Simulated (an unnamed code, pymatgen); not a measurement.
# Indexing a powder pattern

A single-phase powder gives the lines below with neutrons of λ = 1.594 Å. It contains Sc and Li. Its calculated density is 1.78 g/cm³.

Calculated pattern (pymatgen): kinematic powder neutron diffraction, constant wavelength, bound coherent scattering lengths of natural elements, Lorentz factor 1/(sin² θ cos θ), nuclear scattering alone, isotropic B of 0.81 Å² (Sc) and 0.95 Å² (Li). In this Laue class inequivalent planes fall at the same angle; a line is named by one strong member, which may differ between radiations. Listed are lines of intensity 1 or more between 0° and 90°.

```csv
2θ (°),I
18.440,32.4
22.525,9.8
24.961,100.0
33.056,18.8
37.977,24.4
38.113,20.7
42.531,37.5
44.605,2.6
45.985,30.3
49.468,34.6
51.216,8.1
54.897,10.4
55.647,2.9
57.460,4.0
59.986,3.0
61.112,35.7
64.016,21.6
65.503,10.4
68.607,8.2
68.697,14.0
68.966,4.1
69.357,2.0
70.965,16.6
71.735,14.4
76.166,1.9
76.916,31.6
79.719,5.0
81.199,6.3
81.537,3.1
81.906,3.0
84.165,11.2
85.600,1.6
86.583,20.2
88.432,1.5
```

Q: What are the crystal system, the lattice parameters and the possible space groups?

The lines index on hexagonal axes, where 1/d² = 4(h² + hk + k²)/(3a²) + l²/c². Least squares over the listed lines gives 4/(3a²) = 0.055559 and 1/c² = 0.004491 Å⁻².

```
2θ (°)  1/d² obs     hkl  1/d² calc
18.440   0.04042     003    0.04042
22.525   0.06005     101    0.06005
24.961   0.07352     012    0.07352
33.056   0.12741     104    0.12741
37.977   0.16667     110    0.16668
38.113   0.16782     015    0.16783
42.531   0.20709     113    0.20709
44.605   0.22672     021    0.22672
45.985   0.24020     202    0.24020
49.468   0.27560     107    0.27560
51.216   0.29409     024    0.29408
54.897   0.33450     205    0.33450
55.647   0.34297     018    0.34296
57.460   0.36375     009    0.36374
59.986   0.39340     211    0.39340
61.112   0.40687     122    0.40687
64.016   0.44228     027    0.44228
65.503   0.46076     214    0.46076
68.607   0.50002     300    0.50003
68.697   0.50117     125    0.50118
68.966   0.50462  1 0 10    0.50462
69.357   0.50964     208    0.50964
70.965   0.53042     119    0.53042
71.735   0.54044     303    0.54044
76.166   0.59893  0 1 11    0.59893
76.916   0.60895     217    0.60895
79.719   0.64666  0 0 12    0.64666
81.199   0.66671     220    0.66670
81.537   0.67130  0 2 10    0.67130
81.906   0.67631     128    0.67631
84.165   0.70712     223    0.70712
85.600   0.72675     131    0.72675
86.583   0.74023     312    0.74022
88.432   0.76560  2 0 11    0.76560
```

Cell: a = 4.8988 Å, c = 14.9226 Å; volume 310.1 Å³.

All indices obey -h+k+l=3n, so the lattice is rhombohedrally centred (R). The space group sets no further condition on zones or rows. Absences alone leave R3, R-3, R32, R3m and R-3m; intensities must choose among them.

The cell's mass is ρV/1.6605 = 332 u, which 3 × Li3Sc2 (110.73 u each) matches.

The pattern was computed from this structure, Li₃Sc₂, R-3m (no. 166):

```
site  atom    x    y       z
  6c    Sc    0    0  0.7883
  3a    Li    0    0       0
  6c    Li  2/3  1/3  0.7445
```

The structure is made up (other elements in a known structure type) and was relaxed with DFT (PBEsol) in that symmetry; it need not be stable.

Run times and hardware (Li3Sc2), all on 4 threads of Arm Neoverse V2, shared host:

| program | run | level | atoms | k-mesh | cutoff | wall time |
| --- | --- | --- | --- | --- | --- | --- |
| pymatgen | neutron powder pattern | – | – | – | – | 1.2 s |
| unnamed code | cell relaxation | PBEsol | 5 | 7×7×7 | 420 eV | 6.5 s |

[Logs are printed without paths, hosts, clocks, repeated set-up lines and the standing remarks that a program may print on its own settings, such as how far it seeks lower states.]

[A formula made up here can match a known compound.]
